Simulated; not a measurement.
# ZnBr2 (model cell, started as fluorite): phonon inputs changed, part 2 of 2

Which inputs matter for the phonons of ZnBr2 (model cell, started as fluorite), and which break the run?

DFT PBE, scalar-relativistic, plane waves, PAW.

So far, highest frequency on the path or at a solved wavevector (cm⁻¹): step 3 (response at finite wavevector) 161.

The structure was built from a prototype and need not be the compound's stable phase.

### 4. Test: SCF threshold 0.001 eV

The change under test: SCF threshold 0.001 eV. Left out, the threshold of a response run is 1e-10 eV or tighter, since second derivatives need a tighter ground state than energies do; the typed value is looser. Against the base run the input also has a 2×2×2 q mesh and a cap on SCF iterations.

input.yaml

```yaml
crystal:
  lattice:
    - [0.0, 3.3795944812, 3.3795944812]
    - [3.3795944812, 0.0, 3.3795944812]
    - [3.3795944812, 3.3795944812, 0.0]
  atoms:
    - { symbol: Zn, position: [0.0, 0.0, 0.0] }
    - { symbol: Br, position: [0.25, 0.25, 0.25] }
    - { symbol: Br, position: [0.75, 0.75, 0.75] }
kpoints:
  mp_grid: { grid: [12, 12, 12] }
hamiltonian:
  xc: pbe
scf:
  occupations: { method: methfessel_paxton, width: 0.15 }
  max_iter: 100
  convergence: { dr2_threshold: 0.001 }
output:
  eigenvalues: true
phonons:
  method: dfpt
  qmesh: [2, 2, 2]
  temperatures: { t_max: 1000, t_step: 50 }
  qpath:
    path:
      - [[0.0, 0.0, 0.0], [0.5, 0.0, 0.5], [0.625, 0.25, 0.625]]
      - [[0.375, 0.375, 0.75], [0.0, 0.0, 0.0], [0.5, 0.5, 0.5], [0.5, 0.25, 0.75], [0.5, 0.0, 0.5]]
    npoints: 10
```

Launch:

```console
> dft run input.yaml --threads 4 --pin off --max-ram 7168MiB --backend cpu --events-out ev --progress --plain --runs-dir out
```

Numbers of over 12 decimals in the logs are rounded to 6 here.

What it wrote:

```text
Warning: phonons: the dynamical matrix that this run interpolates holds no multipole term above the dipole-dipole one, and a site of this crystal is no centre of inversion, so its interpolated transverse optical and acoustic branches and sound speeds can stay off near Gamma, and the density of states and the thermodynamics with them. What a run solves at a wave vector of phonons.qpoints, Gamma apart, where the deck admits one, is free of this, and under fd what a larger phonons.supercell samples
Engine: dft, aarch64-unknown-linux-gnu
Pseudopotentials: kind: paw
Pseudopotential: Zn, paw, valence charge 12, recommended cutoff 420 eV (normal), Zn.paw
Pseudopotential: Br, paw, valence charge 7, recommended cutoff 420 eV (normal), Br.paw
Functional definition: PBE
  parameter kappa = 0.804
  parameter beta = 0.066725
  exchange = pbe_x(kappa = kappa, mu = beta*pi^2/3)
  correlation = pbe_c(beta = beta)
Crystal: 3 atoms, lattice volume = 77.201 Å³
Basis set: ecut = 420 eV, 1459 PW (Γ), exchange–correlation on 64×64×64 points (8 copies of the dense FFT grid, shifted against one another)
Bands: 17, of which v1, the nominal top of the filled ones, is band 13 counted from 1 (12 counted from 0)
Symmetry: 48 space group operations
k-points: 72 of 1728
Non-local potential: Zn, projectors of the file, l = 0: 2, l = 1: 2, l = 2: 3, l = 3: 1
Non-local potential: Br, projectors of the file, l = 0: 2, l = 1: 2, l = 2: 2
PAW form: soft (Blöchl's): semilocal exchange-correlation on the pseudo side does not see the compensation charge
PAW one-centre angular grid: Zn, 590 points (default); XC on 64 Gauss nodes
PAW one-centre angular grid: Br, 110 points (default); XC on 64 Gauss nodes
Initial density: superposition of atomic densities (neutral atoms: chi_scale 0, normalization atom), corrected by the library's trained network
Initial wavefunctions: pseudopotential atomic-orbital guess
Functional: x = pbe(κ = 0.804, μ = 0.219515), c = pbe(β = 0.066725)
SCF iter   1: F=—  HF=-8886.328474 eV  |F-HF|=—  |Δ(HF+E_count)|=         —  Δρ=2.70e-3  dr2=4.55e-3  ethr=1.77e-3  ⟨swp⟩=5.6  Hψ=6387  notcnv=0
preconditioner: auto → none  [insulator: Δε(μ)=0.154 eV  Ē_g=10.843 eV  σ=0.150 eV  W_gap=0.64  n_scr=14 (ndim 8)  ℏωp=21.5 eV  f_vac=0.061  D(μ)=0.24/eV (n_scr^D=0)  ε∞_Penn≈4.9]
SCF iter   2: F=—  HF=-8886.327175 eV  |F-HF|=—  |Δ(HF+E_count)|=   1.30e-3  S|Δr|=    0.00e0  Δρ=6.08e-4  dr2=3.90e-4  ethr=1.75e-5  ⟨swp⟩=2.2  Hψ=2788  notcnv=0
SCF iter   3: F=—  HF=-8886.327063 eV  |F-HF|=—  |Δ(HF+E_count)|=   1.12e-4  S|Δr|=    0.00e0  Δρ=2.76e-4  dr2=5.29e-5  ethr=1.50e-6  ⟨swp⟩=2.6  Hψ=2362  notcnv=0
SCF iter   4: F=—  HF=-8886.327137 eV  |F-HF|=—  |Δ(HF+E_count)|=   7.45e-5  S|Δr|=    0.00e0  Δρ=1.68e-4  dr2=3.51e-5  ethr=2.04e-7  ⟨swp⟩=15.0  Hψ=14212  notcnv=0
SCF iter   5: F=-8886.327125 eV  HF=-8886.327125 eV  |F-HF|=1.50e-7  |Δ(HF+E_count)|=   1.22e-5  S|Δr|=    0.00e0  Δρ=5.31e-5  dr2=2.52e-6  ethr=1.35e-7  ⟨swp⟩=13.0  Hψ=13047  notcnv=0
SCF 1 converged in 5 iterations: F = -8886.327125 eV  dr2 = 2.52e-6
[...]
eigensolver tolerance schedule: the retry pair's looser diagonalisation over-reported the residual by 240.35 of it (diagonalisation noise at 0.22 of the residual, at the tolerance the schedule requests for it); recorded, not acted on — ethr = c·dr2/N_el stays at c = 1.0e-1
[...]
SCF 2 converged in 2 iterations: F = -8886.327126 eV  dr2 = 2.09e-7
phonons: the bands overlap, so this run is a metal and interpolates without the dipole-dipole term. If the crystal is really an insulator or semiconductor, its LO-TO splitting is missing
NSCF: frozen V_eff on 72 k-points
NSCF: frozen V_eff on 163 k-points
DFPT response loops at q = (0, 0, 0) (fractional): preconditioner auto → Kerker (q_TF=auto, 2.276 Å⁻¹) (partly filled bands, converged f_vac=0.063); β = 1.00, the filter's whole step (`scf.mixing.beta` (0.50) is not read by the response loops under this deck's `scf.mixing.preconditioner`; to damp them name `kerker` or `kerker_dos`, under which they read `scf.mixing.beta`, and type it under 1.00, their step now; both keys bind the ground state too); Broyden in place of MSR1
NSCF: frozen V_eff on 952 k-points
DFPT response loops at q = (0, 0, -0.5) (fractional): mixed as the last ones told, above
NSCF: frozen V_eff on 560 k-points
DFPT response loops at q = (0, -0.5, -0.5) (fractional): mixed as the last ones told, above
```

It took 62 s on 4 threads of Arm Neoverse V2, shared host; peak memory 1.6 GiB.

The run was cut off at the time limit after its SCF cycle had converged; no result of it is taken.

The program's message: “Warning: rende”

The fault put into the input: an SCF threshold too loose for phonons.

### 5. Test: spin polarisation on

The change under test: spin polarisation on. A non-magnetic cell should fall back to the same result. Against the base run the input also has no q mesh and Gaussian smearing of 0.05 eV.

input.yaml

```yaml
crystal:
  lattice:
    - [0.0, 3.3795944812, 3.3795944812]
    - [3.3795944812, 0.0, 3.3795944812]
    - [3.3795944812, 3.3795944812, 0.0]
  atoms:
    - { symbol: Zn, position: [0.0, 0.0, 0.0], spin: 1.0 }
    - { symbol: Br, position: [0.25, 0.25, 0.25] }
    - { symbol: Br, position: [0.75, 0.75, 0.75] }
kpoints:
  mp_grid: { grid: [12, 12, 12] }
hamiltonian:
  xc: pbe
scf:
  occupations: { method: gaussian, width: 0.05 }
output:
  eigenvalues: true
  populations: true
magnetization:
  spin_polarized: true
phonons:
  method: dfpt
```

What it wrote:

```text
[...]
Crystal: 3 atoms, lattice volume = 77.201 Å³
Basis set: ecut = 420 eV, 1459 PW (Γ), exchange–correlation on 64×64×64 points (8 copies of the dense FFT grid, shifted against one another)
Bands: 18, of which v1, the nominal top of the filled ones, is band 13 counted from 1 (12 counted from 0)
Symmetry: 48 space group operations
[...]
k-points: 72 of 1728
[...]
Starting moments: Σ|m| = 1 μB on 1 of 3 sites
[...]
SCF 1 converged in 16 iterations: F = -8886.327980 eV  dr2 = 1.44e-12
[...]
Bands: 17, of which v1, the nominal top of the filled ones, is band 13 counted from 1 (12 counted from 0)
k-points: 163 of 1728 (irreducible under 8 space group operations, time reversal used)
[...]
Stability of the state it starts from, as read at its close in the collinear treatment: not read negative (Ritz values of 1 − χ₀K, real part plus size of imaginary part, from 0.81 to 0.99, by its mixing steps under the symmetry group of the SCF that read it); its run was given moments
[...]
SCF iter   7: F=-8886.327980 eV  HF=-8886.327980 eV  |F-HF|=7.28e-12  |Δ(HF+E_count)|=    0.00e0  Δρ=8.82e-8 (↑8.82e-8 ↓8.82e-8)  dr2=8.23e-12  dr2_m=0.00e0  M=0.000 μB ∫|m|=0.000 μB  ethr=1.00e-12  ⟨swp⟩=5.1  Hψ=11309  notcnv=0
SCF 2 converged in 7 iterations: F = -8886.327980 eV  dr2 = 8.23e-12
[...]
SCF converged after 7 iterations
Magnetization: 0.0000 μB (13.0000 up, 13.0000 down)
Absolute magnetization: 0.0000 μB (∫|ρ↑−ρ↓|)
[...]
Per-site moments (μB) at R_I (Å): [(0.0, 1.207311), (0.0, 1.207311), (0.0, 1.207311)]
Free energy (F): -8886.327980 eV
[...]
Internal energy: -8886.327894 eV  (E = F + TS)
E sigma→0 (E₀):  -8886.327937 eV
Entropy (-TS):   -0.000086 eV (-0.029 meV/atom)
Fermi energy:    4.553779 eV
[...]
--- Band table (eV; the first three rows and the last of 326) ---
  k-point 0 ↑: bands = [... 9 lower, 1.8793, 3.4242, 3.4242, 3.4242, 4.0783, 8.7182, 8.7182, 8.7182]
  k-point 1 ↑: bands = [... 9 lower, 1.8766, 2.9365, 3.3691, 3.3691, 4.6535, 8.7646, 8.8171, 8.8171]
  k-point 2 ↑: bands = [... 9 lower, 1.8730, 2.4386, 3.2189, 3.2189, 5.4156, 8.9890, 9.1043, 9.1043]
  k-point 162 ↓: bands = [... 9 lower, 2.0946, 2.0946, 4.3311, 4.3704, 6.2067, 10.3599, 11.0918, 11.0918]
[...]
ASR residual: 4.377e-5 → 0.000e0 eV/Å²; symmetrization residual: 1.627e-6 eV/Å²
  ASR residual per site (eV/Å²): 4.38e-5 6.93e-7 6.93e-7
  Γ frequencies (cm⁻¹): -76.43 -76.43 -76.43 0.00 0.00 0.00 112.24 112.24 112.24
[...]
--- Löwdin populations: 3 sites ---
  site symbol       q [e]    m [muB]
     0     Zn     10.7874     0.0000
     1     Br      7.5076     0.0000
     2     Br      7.5076     0.0000
  spilling = 0.007598 (of n_electrons = 26.000000)
```

It took 35 s on 4 threads; peak memory 1.2 GiB; 2.2 min of CPU time.

Numbers from this step:

| Property | Result |
| --- | --- |
| sum-rule residual before enforcement | 4.38e-5 eV/Å² |
| lowest optical zone-centre mode | -76.43 cm⁻¹ |

Patterns of degenerate modes are one choice out of their space. The modes at Γ (shares of kinetic energy by element, %) (negative means imaginary):

```csv
mode,frequency (cm⁻¹),symmetry,Zn %,Br %
1,-76.4,T1u,71,29
2,-76.4,T1u,71,29
3,-76.4,T1u,71,29
4,0.0,acoustic,29,71
5,0.0,acoustic,29,71
6,0.0,acoustic,29,71
7,112.2,T2g,0,100
8,112.2,T2g,0,100
9,112.2,T2g,0,100
```

With spin polarisation on the modes at Γ move by up to 0.1 cm⁻¹.

### 6. Test: response accuracy low

The change under test: response accuracy low. The key sets when the response loops end. Against the base run the input also has a 2×2×2 q mesh.

input.yaml

```yaml
crystal:
  lattice:
    - [0.0, 3.3795944812, 3.3795944812]
    - [3.3795944812, 0.0, 3.3795944812]
    - [3.3795944812, 3.3795944812, 0.0]
  atoms:
    - { symbol: Zn, position: [0.0, 0.0, 0.0] }
    - { symbol: Br, position: [0.25, 0.25, 0.25] }
    - { symbol: Br, position: [0.75, 0.75, 0.75] }
kpoints:
  mp_grid: { grid: [12, 12, 12] }
hamiltonian:
  xc: pbe
scf:
  occupations: { method: methfessel_paxton, width: 0.15 }
output:
  eigenvalues: true
phonons:
  method: dfpt
  qmesh: [2, 2, 2]
  temperatures: { t_max: 1000, t_step: 50 }
  qpath:
    path:
      - [[0.0, 0.0, 0.0], [0.5, 0.0, 0.5], [0.625, 0.25, 0.625]]
      - [[0.375, 0.375, 0.75], [0.0, 0.0, 0.0], [0.5, 0.5, 0.5], [0.5, 0.25, 0.75], [0.5, 0.0, 0.5]]
    npoints: 10
  response_accuracy: low
```

What it wrote:

```text
Warning: phonons: the dynamical matrix that this run interpolates holds no multipole term above the dipole-dipole one, and a site of this crystal is no centre of inversion, so its interpolated transverse optical and acoustic branches and sound speeds can stay off near Gamma, and the density of states and the thermodynamics with them. What a run solves at a wave vector of phonons.qpoints, Gamma apart, where the deck admits one, is free of this, and under fd what a larger phonons.supercell samples
Engine: dft, aarch64-unknown-linux-gnu
Pseudopotentials: kind: paw
Pseudopotential: Zn, paw, valence charge 12, recommended cutoff 420 eV (normal), Zn.paw
Pseudopotential: Br, paw, valence charge 7, recommended cutoff 420 eV (normal), Br.paw
Functional definition: PBE
  parameter kappa = 0.804
  parameter beta = 0.066725
  exchange = pbe_x(kappa = kappa, mu = beta*pi^2/3)
  correlation = pbe_c(beta = beta)
Crystal: 3 atoms, lattice volume = 77.201 Å³
Basis set: ecut = 420 eV, 1459 PW (Γ), exchange–correlation on 64×64×64 points (8 copies of the dense FFT grid, shifted against one another)
Bands: 17, of which v1, the nominal top of the filled ones, is band 13 counted from 1 (12 counted from 0)
Symmetry: 48 space group operations
k-points: 72 of 1728
Non-local potential: Zn, projectors of the file, l = 0: 2, l = 1: 2, l = 2: 3, l = 3: 1
Non-local potential: Br, projectors of the file, l = 0: 2, l = 1: 2, l = 2: 2
PAW form: soft (Blöchl's): semilocal exchange-correlation on the pseudo side does not see the compensation charge
PAW one-centre angular grid: Zn, 590 points (default); XC on 64 Gauss nodes
PAW one-centre angular grid: Br, 110 points (default); XC on 64 Gauss nodes
Initial density: superposition of atomic densities (neutral atoms: chi_scale 0, normalization atom), corrected by the library's trained network
Initial wavefunctions: pseudopotential atomic-orbital guess
Functional: x = pbe(κ = 0.804, μ = 0.219515), c = pbe(β = 0.066725)
SCF iter   1: F=—  HF=-8886.328474 eV  |F-HF|=—  |Δ(HF+E_count)|=         —  Δρ=2.70e-3  dr2=4.55e-3  ethr=1.77e-3  ⟨swp⟩=5.6  Hψ=6353  notcnv=0
preconditioner: auto → none  [insulator: Δε(μ)=0.154 eV  Ē_g=10.843 eV  σ=0.150 eV  W_gap=0.64  n_scr=14 (ndim 8)  ℏωp=21.5 eV  f_vac=0.061  D(μ)=0.24/eV (n_scr^D=0)  ε∞_Penn≈4.9]
SCF iter   2: F=—  HF=-8886.327175 eV  |F-HF|=—  |Δ(HF+E_count)|=   1.30e-3  S|Δr|=    0.00e0  Δρ=6.08e-4  dr2=3.88e-4  ethr=1.75e-5  ⟨swp⟩=2.2  Hψ=2788  notcnv=0
SCF iter   3: F=—  HF=-8886.327063 eV  |F-HF|=—  |Δ(HF+E_count)|=   1.13e-4  S|Δr|=    0.00e0  Δρ=2.76e-4  dr2=5.30e-5  ethr=1.49e-6  ⟨swp⟩=2.6  Hψ=2360  notcnv=0
SCF iter   4: F=—  HF=-8886.327137 eV  |F-HF|=—  |Δ(HF+E_count)|=   7.46e-5  S|Δr|=    0.00e0  Δρ=1.70e-4  dr2=3.53e-5  ethr=2.04e-7  ⟨swp⟩=2.0  Hψ=2027  notcnv=0
SCF iter   5: F=—  HF=-8886.327126 eV  |F-HF|=—  |Δ(HF+E_count)|=   1.18e-5  S|Δr|=    0.00e0  Δρ=5.36e-5  dr2=2.52e-6  ethr=1.36e-7  ⟨swp⟩=2.7  Hψ=2022  notcnv=0
SCF iter   6: F=—  HF=-8886.327126 eV  |F-HF|=—  |Δ(HF+E_count)|=   7.57e-7  S|Δr|=    0.00e0  Δρ=1.13e-5  dr2=1.88e-7  ethr=9.69e-9  ⟨swp⟩=2.3  Hψ=2125  notcnv=0
SCF iter   7: F=—  HF=-8886.327126 eV  |F-HF|=—  |Δ(HF+E_count)|=   2.50e-8  S|Δr|=    0.00e0  Δρ=6.66e-6  dr2=5.49e-8  ethr=7.22e-10  ⟨swp⟩=2.7  Hψ=1962  notcnv=0
SCF iter   8: F=—  HF=-8886.327126 eV  |F-HF|=—  |Δ(HF+E_count)|=   1.39e-8  S|Δr|=    0.00e0  Δρ=1.22e-6  dr2=1.72e-9  ethr=2.11e-10  ⟨swp⟩=2.8  Hψ=2136  notcnv=0
SCF iter   9: F=—  HF=-8886.327126 eV  |F-HF|=—  |Δ(HF+E_count)|=  5.06e-10  S|Δr|=    0.00e0  Δρ=1.91e-7  dr2=4.27e-11  ethr=6.63e-12  ⟨swp⟩=2.4  Hψ=2151  notcnv=0
SCF iter  10: F=-8886.327126 eV  HF=-8886.327126 eV  |F-HF|=0.00e0  |Δ(HF+E_count)|=  1.27e-11  S|Δr|=    0.00e0  Δρ=4.85e-9  dr2=2.11e-14  ethr=1.00e-12  ⟨swp⟩=6.3  Hψ=6199  notcnv=0
SCF 1 converged in 10 iterations: F = -8886.327126 eV  dr2 = 2.11e-14
[...]
eigensolver tolerance schedule: the retry pair's looser diagonalisation over-reported the residual by 247718.37 of it (diagonalisation noise at an unbounded share of the residual, at the tolerance the schedule requests for it); recorded, not acted on — ethr = c·dr2/N_el stays at c = 1.0e-1
[...]
SCF 2 converged in 8 iterations: F = -8886.327126 eV  dr2 = 1.87e-12
phonons: the bands overlap, so this run is a metal and interpolates without the dipole-dipole term. If the crystal is really an insulator or semiconductor, its LO-TO splitting is missing
NSCF: frozen V_eff on 72 k-points
NSCF: frozen V_eff on 163 k-points
DFPT response loops at q = (0, 0, 0) (fractional): preconditioner auto → Kerker (q_TF=auto, 2.276 Å⁻¹) (partly filled bands, converged f_vac=0.063); β = 1.00, the filter's whole step (`scf.mixing.beta` (0.50) is not read by the response loops under this deck's `scf.mixing.preconditioner`; to damp them name `kerker` or `kerker_dos`, under which they read `scf.mixing.beta`, and type it under 1.00, their step now; both keys bind the ground state too); Broyden in place of MSR1
NSCF: frozen V_eff on 952 k-points
DFPT response loops at q = (0, 0, -0.5) (fractional): mixed as the last ones told, above
NSCF: frozen V_eff on 560 k-points
DFPT response loops at q = (0, -0.5, -0.5) (fractional): mixed as the last ones told, above
```

It took 62 s on 4 threads; peak memory 1.6 GiB.

The run was cut off at the time limit after its SCF cycle had converged; no result of it is taken.

The program's message: “Warning: rende”

### 7. Outcome

```
highest optical mode at the zone centre (no LO-TO term), base                 : 112 cm⁻¹
lowest optical zone-centre mode, base                                         : -76.5 cm⁻¹
highest optical mode at the zone centre (no LO-TO term), spin polarisation on : 112 cm⁻¹
lowest optical zone-centre mode, spin polarisation on                         : -76.4 cm⁻¹
```

With SCF threshold 0.001 eV the run was stopped at its time limit after 62 s, which says nothing on the setting. With spin polarisation on the modes at Γ move by up to 0.1 cm⁻¹. With response accuracy low the run was stopped at its time limit after 62 s, which says nothing on the setting. The base run itself has imaginary modes: it ran to its end, but the structure is not a minimum. With no gap, or one that is small against the smearing, the frequencies hang on the k mesh and the smearing, most of all near Kohn anomalies. A semilocal functional can close a gap that the real compound would have, so the metallic treatment may be an artefact of the level. The starting cell was built on a prototype and not taken from a measurement, so the phase need not exist. These are harmonic frequencies at zero temperature: anharmonic shifts, linewidths and thermal expansion are left out.

[Logs are printed without paths, hosts, clocks, repeated set-up lines and the standing remarks that a program may print on its own settings, such as how far it seeks lower states.]

[Hosts, paths, dates, database ids (printed as entryN), source tags and the programs' standing remarks are cut or masked in the printed files.]
